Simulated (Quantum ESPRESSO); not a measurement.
# The (110) face of zinc-blende AlAs (10-atom slab): surface electronic structure

How far below the vacuum do the levels of the (110) face of zinc-blende AlAs (10-atom slab) lie, and where along the normal do they sit?

Calculated with Quantum ESPRESSO 7.5; DFT, PBEsol, plane waves, ultrasoft GBRV pseudopotentials, scalar-relativistic.

Most raw output is cut from this account.

## (1) Starting point

The cell holds 10 atoms: 5 As and 5 Al. Cell: a = 4.003 Å, b = 5.661 Å, c = 22.306 Å, α = 90.0°, β = 90.0°, γ = 90.0°. It derives from AlAs. How the cell was made: stoichiometric; both faces alike; atomic planes: 5. Regions: L1, 2 atoms (1 Al and 1 As); L2, 2 atoms (1 Al and 1 As); L3, 2 atoms (1 Al and 1 As); rest, 4 atoms (2 Al and 2 As). Vacuum lies along c.

## (2) Relaxing the atoms

Levels and vacuum steps follow bond lengths, so the atoms are relaxed first. 2 atoms are held to stand for the bulk.

File relax.in:

```
&control
  calculation = 'relax'
  prefix = 'pes'
  outdir = './tmp'
  pseudo_dir = './pp'
  tprnfor = .true.
  nstep = 45
  forc_conv_thr = 0.00117
/
&system
  ibrav = 0
  nat = 10
  ntyp = 2
  ecutwfc = 40.0
  ecutrho = 200.0
  occupations = 'smearing'
  nbnd = 30
  smearing = 'fd'
  degauss = 0.00147
/
&electrons
  conv_thr = 6e-08
  mixing_beta = 0.3
  electron_maxstep = 120
  mixing_mode = 'local-TF'
/
&ions
/
ATOMIC_SPECIES
As 74.9216 as_pbesol_v1.uspp.F.UPF
Al 26.9815 al_pbesol_v1.uspp.F.UPF
CELL_PARAMETERS angstrom
 4.002931488 0.000000000 0.000000000
 0.000000000 5.661000000 0.000000000
 0.000000000 0.000000000 22.305862977
ATOMIC_POSITIONS crystal
As 0.500000000 0.250000000 0.686181162
Al 0.000000000 0.000000000 0.668248657
Al 0.500000000 0.500000000 0.589728236
As 0.000000000 0.750000000 0.589728236
Al 0.000000000 0.000000000 0.500000000 0 0 0
As 0.500000000 0.250000000 0.500000000 0 0 0
Al 0.500000000 0.500000000 0.410271764
As 0.000000000 0.750000000 0.410271764
Al 0.000000000 0.000000000 0.331751343
As 0.500000000 0.250000000 0.313818838
K_POINTS automatic
6 4 1 0 0 0
```

Run with:

```
$ OMP_NUM_THREADS=1 mpirun -n 4 pw.x -nk 2 -in relax.in > relax.out
```

Run time: 8.4 min. Hardware: 4 MPI ranks of Intel Xeon 6975P-C (Granite Rapids), shared host.

Step by step (22 of 26):

```csv
step,energy less that of the first step (eV),largest force (eV/Å)
1,0.0000,2.6631
2,-0.3794,1.5362
3,-0.6126,0.9117
5,-0.8450,0.9499
6,-0.9344,0.8106
7,-1.0080,0.7091
8,-1.0240,0.6701
9,-1.0328,0.5978
11,-1.0479,0.4641
12,-1.0537,0.4105
13,-1.0559,0.3954
14,-1.0585,0.3821
15,-1.0622,0.3625
16,-1.0681,0.3220
18,-1.0760,0.2500
19,-1.0771,0.2488
20,-1.0775,0.2548
21,-1.0779,0.2618
22,-1.0782,0.2659
24,-1.0790,0.2620
25,-1.0797,0.2515
26,-1.0800,0.2429
```

The atoms that moved most (Å):

```csv
atom,dx,dy,dz,length
Al2,0.000,0.425,-0.230,0.483
Al9,0.000,0.425,0.230,0.483
As10,0.000,0.171,-0.091,0.194
As1,0.000,0.171,0.091,0.194
Al3,0.000,-0.055,0.087,0.103
Al7,0.000,-0.055,-0.087,0.103
As4,0.000,-0.041,-0.004,0.041
As8,0.000,-0.041,0.004,0.041
```

Numbers from this step:

```yaml
free_energy: -3175.3205 eV
fermi_energy: -0.4662 eV
gap_on_the_k_mesh: 0.6841 eV
```

The relaxation ends 108 meV an atom lower, with a reported largest force of 0.24 eV/Å.

## (3) Self-consistent run

The self-consistent run comes first.

File scf.in:

```
&control
  calculation = 'scf'
  prefix = 'pes'
  outdir = './tmp'
  pseudo_dir = './pp'
  tprnfor = .true.
/
&system
  ibrav = 0
  nat = 10
  ntyp = 2
  ecutwfc = 40.0
  ecutrho = 200.0
  occupations = 'smearing'
  nbnd = 35
  smearing = 'fd'
  degauss = 0.00147
/
&electrons
  conv_thr = 6e-08
  mixing_beta = 0.3
  electron_maxstep = 120
  mixing_mode = 'local-TF'
/
ATOMIC_SPECIES
As 74.9216 as_pbesol_v1.uspp.F.UPF
Al 26.9815 al_pbesol_v1.uspp.F.UPF
CELL_PARAMETERS angstrom
 4.002931360 0.000000000 0.000000000
 0.000000000 5.661001570 0.000000000
 0.000000000 0.000000000 22.305862650
ATOMIC_POSITIONS crystal
As 0.500000000 0.280259040 0.690258940
Al 0.000000000 0.075070490 0.657926200
Al 0.500000000 0.490324790 0.593643220
As 0.000000000 0.742708740 0.589544760
Al 0.000000000 0.000000000 0.500000000
As 0.500000000 0.250000000 0.500000000
Al 0.500000000 0.490324790 0.406356780
As 0.000000000 0.742708740 0.410455240
Al 0.000000000 0.075070490 0.342073800
As 0.500000000 0.280259040 0.309741060
K_POINTS automatic
8 6 1 0 0 0
```

Run with:

```
$ OMP_NUM_THREADS=1 mpirun -n 4 pw.x -nk 4 -in scf.in > scf.out
```

Wall time 71 s (4 MPI ranks); 4.7 min of CPU time.

This step gave:

```yaml
free_energy: -3175.3327 eV
fermi_energy: -0.4682 eV
gap_on_the_k_mesh: 0.6850 eV
```

## (4) Planar potential and vacuum level

pp.x writes the bare plus Hartree potential and average.x takes its planar mean, whose flat part in the vacuum is the vacuum level.

File pp.in:

```
&inputpp
  prefix = 'pes'
  outdir = './tmp'
  filplot = 'v.dat'
  plot_num = 11
/
```

File average.in:

```
1
v.dat
1.0
400
3
3.779
```

Run with:

```
$ OMP_NUM_THREADS=1 pp.x -in pp.in > pp.out
$ OMP_NUM_THREADS=1 average.x < average.in > average.out
```

Wall time 3.4 s (1 MPI rank).

Numbers from this step:

* ionisation potential, upper face: 5.356 eV
* upper vacuum level less the lowest empty level (Kohn–Sham affinity): 4.671 eV
* ionisation potential, lower face: 5.356 eV

The planar mean, electrostatic potential oscillates, so the rows of the table below give means over windows of 1 Å about each position, cut where the curve ends. Its maxima inside the range that stand out by 2 % of the span (Å: eV): 6.9: 13.8, 8.2: -1.57, 9.2: 9.93, 10.1: 0.687, 11.2: 10.3, 12.2: 0.687, 13.1: 9.93, 14.1: -1.57, 15.4: 13.8. Its minima: 6.2: 2.31, 7.6: -3.38, 8.5: -2.53, 9.8: -0.479, 10.5: -0.761, 11.8: -0.761, 12.5: -0.479, 13.8: -2.53, 14.7: -3.38, 16.1: 2.31.

From the valence-band maximum. The planar mean, electrostatic potential by z; means over each step:

```csv
z (Å),"planar mean, electrostatic potential (eV)"
0.50,5.36
1.50,5.36
2.50,5.36
3.50,5.35
4.50,5.32
5.50,4.73
6.50,7.55
7.50,1.18
8.50,0.109
9.50,4.73
10.50,1.82
11.50,4.64
12.50,2.01
13.50,3.50
14.50,-1.89
15.50,9.27
16.50,3.99
17.50,5.27
18.50,5.35
19.50,5.36
20.50,5.36
21.50,5.36
```

## (5) Projected DOS and spectra

projwfc.x splits the states by atom and shell, which the spectra need, since each shell has its own cross section.

File projwfc.in:

```
&projwfc
  prefix = 'pes'
  outdir = './tmp'
  filpdos = 'pes'
  ngauss = 0
  degauss = 0.00882
  DeltaE = 0.05
  Emin = -30.47
  Emax = 11.53
/
```

Run with:

```
$ OMP_NUM_THREADS=1 mpirun -n 4 projwfc.x -in projwfc.in > projwfc.out
```

Wall time 1.8 s (4 MPI ranks); 6.4 s of CPU time.

Numbers from this step:

```
zero of energy                                 : valence-band maximum
gap from the DOS mesh                          : 0.685 eV
share of occupied states in no projected shell : 0.0083 of the occupied states in the window
```

The DOS has structure finer than the step of the table below, so its rows give means over 1 eV, whole bins alone (the curve runs from -12.0 to 5.01 eV). Peaks (eV: height): total -10.2: 8.99, -1.4: 10.2, 3.4: 8.7, 4.6: 11.9; As 4p -5.0: 4.45, -2.0: 4.28, -1.4: 6.75, -0.4: 7.09; Al 3p -1.4: 2.77, 3.4: 2.71, 3.9: 3.01, 4.6: 5.80; As 4s -10.2: 5.89, 3.3: 0.756; Al 3s -10.2: 0.810, -5.0: 3.00, 3.3: 2.14, 4.6: 0.945.

Table of DOS by E, zero at the valence-band maximum; means over each step; values in states/eV/cell:

```csv
E (eV),total,As 4p,Al 3p,As 4s,Al 3s
-11,2.83,0.0705,0.573,1.67,0.510
-10,6.76,0.104,1.65,4.51,0.467
-9,0.181,0.00191,0.0464,0.128,0.00407
-8,0,0,0,0,0
-7,0,0,0,0,0
-6,0.158,0.0762,0.0304,0.00360,0.0460
-5,5.61,2.86,0.575,0.234,1.90
-4,2.63,1.33,0.328,0.218,0.731
-3,4.51,2.57,1.21,0.224,0.460
-2,6.54,4.08,2.00,0.135,0.274
-1,8.14,5.84,1.88,0.167,0.155
0,2.42,2.03,0.273,0.0584,0.0198
1,0.497,0.0807,0.320,0.0477,0.0153
2,3.41,0.599,1.89,0.235,0.449
3,6.41,1.56,2.00,0.535,1.58
4,5.76,1.14,2.34,0.421,0.908
```

Sums over each group's atoms; a table of it gives point samples, which can step over narrow peaks. DOS of the group against E, zero at the valence-band maximum; 7 of 16 lines; values in states/eV:

```csv
E (eV),other layers: As 4p,layer 2: As 4p,layer 3: As 4p,layer 1: As 4p,other layers: Al 3p,other layers: As 4s,other layers: Al 3s
-11,0.0263,0.0139,0.0250,0.0124,0.185,0.689,0.225
-10,0.0532,0.0220,0.00888,0.0311,0.733,1.96,0.247
-9,0,0,0,0,9.4e-6,2.5e-5,0
-8,0,0,0,0,0,0,0
-7,0,0,0,0,0,0,0
-6,0.00297,0.00188,0.00409,0.00109,0.00177,6.5e-5,0.00142
-5,1.47,1.07,1.06,0.395,0.288,0.143,1.07
-4,0.637,0.409,0.160,0.228,0.131,0.0814,0.345
-3,1.18,0.767,0.645,0.415,0.562,0.0943,0.189
-2,1.41,0.879,1.18,0.531,0.750,0.0508,0.118
-1,2.46,0.797,0.753,1.67,0.733,0.0734,0.0445
0,0.245,0.130,0.102,0.115,0.0287,0.00482,0.00215
1,0.0356,0.0144,1.0e-3,0.0213,0.126,0.0255,0.00408
2,0.353,0.124,0.0620,0.229,1.02,0.0973,0.154
3,0.656,0.193,0.174,0.462,0.641,0.170,0.647
4,0.425,0.152,0.308,0.273,1.16,0.241,0.311
```

This run's widths, added to any smearing of the DOS itself: Gaussian 0.6 eV, Lorentzian 0.05 eV plus 0.03 an eV of depth. Intensity against binding energy, zero at the valence-band maximum; values in % of the maximum within 13 eV:

```csv
binding energy (eV),21.2 eV,60 eV,1486.7 eV,9251.7 eV
-1,0.856,0.588,0.813,0.311
0,28.6,10.8,23.0,6.89
1,97.7,52.1,79.3,23.6
2,68.5,48.9,58.8,18.1
3,45.7,40.5,44.5,16.3
4,27.2,32.9,32.9,14.0
5,50.3,60.9,59.2,22.6
6,3.88,5.17,4.96,2.19
7,0.728,1.80,1.79,1.30
8,0.415,2.73,2.70,2.46
9,0.591,14.7,14.2,14.1
10,3.20,99.6,99.1,99.2
11,2.05,46.8,47.1,45.6
```

Maxima picked by a test of local sharpness, so broad peaks and shoulders can be missing; peaks within 0.45 eV of a curve's cut are left out. Valence peaks, by row:

```csv
photon energy (eV),binding energy (eV),height (% of the maximum within 13 eV),main shell,its share (%)
21.2,4.865,52.28,As 4p,92.04
21.2,1.215,100,As 4p,98.79
60,10.07,100,As 4s,69.99
60,4.865,63.35,Al 3s,65.77
60,1.365,59.12,Al 3p,54.46
1487,10.07,100,As 4s,93.42
1487,4.865,61.59,As 4p,59.38
1487,1.215,81.63,As 4p,90.56
9252,10.07,100,As 4s,97.91
9252,4.865,23.57,As 4p,40.03
9252,1.215,24.14,As 4p,78.67
```

Shapes are the site's partial DOS without matrix elements, which overweights lines from ligand s bands. Intensity against emission energy less the core level's binding energy, zero at the valence-band maximum; read off at these points; 7 of 10 lines; values in % of the unpolarised maximum:

```csv
emission energy less the core level's binding energy (eV),As K-beta valence,"As K-beta valence, E along x","As K-beta valence, E along y","As K-beta valence, E along z",As L3-N1,Al K-beta,"Al K-beta, E along x"
-11.50,3.61,3.64,3.55,3.63,37.2,13.3,14.2
-11.00,4.23,4.27,4.16,4.27,61.6,27.6,29.6
-10.50,4.82,4.86,4.75,4.86,88.8,46.8,51.0
-10.00,5.31,5.36,5.25,5.31,98.9,57.6,62.5
-9.50,5.74,5.86,5.70,5.64,70.8,35.8,45.7
-9.00,6.31,6.55,6.33,6.05,35.9,12.5,15.8
-8.50,7.23,7.61,7.33,6.74,18.9,6.02,7.21
-8.00,8.64,9.21,8.84,7.87,11.5,3.93,4.55
-7.50,10.8,11.6,11.1,9.59,7.88,3.17,3.56
-7.00,14.0,15.2,14.5,12.2,5.97,3.07,3.39
-6.50,19.0,20.9,19.9,16.1,5.06,3.64,4.02
-6.00,26.7,29.7,28.2,22.3,5.07,5.99,6.97
-5.50,37.3,41.7,39.1,31.1,6.57,14.8,16.9
-5.00,47.5,53.3,48.5,40.7,8.97,26.6,26.3
-4.50,53.5,59.6,52.8,48.1,9.55,22.9,20.6
-4.00,57.2,62.3,55.6,53.8,9.21,22.6,20.8
-3.50,63.3,67.2,61.6,61.2,8.75,32.1,31.9
-3.00,72.9,76.0,70.6,72.2,8.57,59.1,62.0
-2.50,83.7,85.5,80.1,85.6,7.80,77.3,73.7
-2.00,93.4,92.5,89.6,98.2,6.73,88.2,88.8
-1.69,97.9,94.3,95.2,104,6.47,92.2,90.6
-1.50,99.5,93.9,97.9,107,6.43,98.7,94.0
-1.39,100.0,93.1,99.1,108,6.41,99.9,95.7
-1.29,99.9,92.0,99.8,108,6.39,98.0,95.9
-1.19,99.5,90.4,100,108,6.35,93.9,94.7
-1.00,97.4,86.5,99.6,106,6.25,82.0,91.2
-0.50,84.1,70.7,88.7,92.8,5.47,48.3,69.2
0.00,62.6,51.4,66.6,69.8,3.21,16.6,23.1
0.50,42.3,35.1,44.8,47.1,1.76,6.22,7.77
1.00,28.6,24.1,30.1,31.6,1.19,3.57,4.23
```

Sums over each group's atoms; left-over states aren't shared out by site. Site centres, by row:

```csv
group,element,shell,occupied states,centre of occupied part (eV),centre up to the window's top (eV)
layer 1,As,4s,1.582,-8.673,-7.315
layer 1,As,4p,3.72,-1.899,-0.6606
layer 1,Al,3s,0.9808,-5.278,-1.625
layer 1,Al,3p,1.579,-4.194,-0.07414
layer 2,Al,3s,0.8906,-5.808,-1.904
layer 2,Al,3p,1.813,-4.44,-0.591
layer 2,As,4s,1.433,-9.716,-7.296
layer 2,As,4p,3.841,-2.632,-1.705
layer 3,Al,3s,0.8953,-5.852,-1.935
layer 3,Al,3p,1.805,-4.502,-0.5965
layer 3,As,4s,1.445,-9.593,-7.21
layer 3,As,4p,3.843,-2.531,-1.514
other layers,Al,3s,1.871,-5.53,-1.758
other layers,Al,3p,3.393,-4.326,-0.3236
other layers,As,4s,3.016,-9.169,-7.305
other layers,As,4p,7.561,-2.271,-1.165
```

Recipe: projected DOS times atomic cross section and asymmetry factor (linear light, 30° from the polarisation), occupied states only, a Lorentzian width of 0.05 eV growing by 0.03 eV per eV of binding energy, and a resolution of 0.6 eV. Each atom is damped by exp[−depth/(λ cos θ)], θ = 0° from the normal, λ from the universal curve. Curves are cut 10 eV under the photon energy, above any shell that the free atom's threshold puts out of reach, or at the lower edge of the window: 11.2 eV at 21.2 eV, 12 eV at 60 eV, 12 eV at 1486.7 eV and 12 eV at 9251.7 eV. Matrix elements of the solid and inelastic losses aren't modelled, nor non-dipole terms, which matter above 3 keV.

How the area divides among the shells (%):

```csv
shell,21.2 eV,60 eV,1486.7 eV,9251.7 eV
As 4s,0.1,32.3,38.3,70.3
As 4p,96.2,14.2,51.1,23.1
Al 3s,2.8,24.5,9.2,6.5
Al 3p,0.9,29.0,1.4,0.1
```

Cross sections used, in Mb an electron:

```csv
shell,21.2 eV,60 eV,1486.7 eV,9251.7 eV
As 4s,0.0061,0.085,9.1e-4,2.0e-5
As 4p,1.3,0.033,5.2e-4,3.5e-6
Al 3s,0.15,0.11,3.5e-4,2.9e-6
Al 3p,0.070,0.084,4.0e-5,5.9e-8
```

(Continued in part 2 of 2.)

[Logs are printed without paths, hosts, clocks, repeated set-up lines and the standing remarks that a program may print on its own settings, such as how far it seeks lower states.]

[Hosts, paths, dates, database ids (printed as entryN), source tags and the programs' standing remarks are cut or masked in the printed files.]

[Maps of the electrostatic potential energy from the unnamed code leave out the sawtooth potential of an applied field or a dipole correction, so their vacuum need not be flat; work functions include it.]
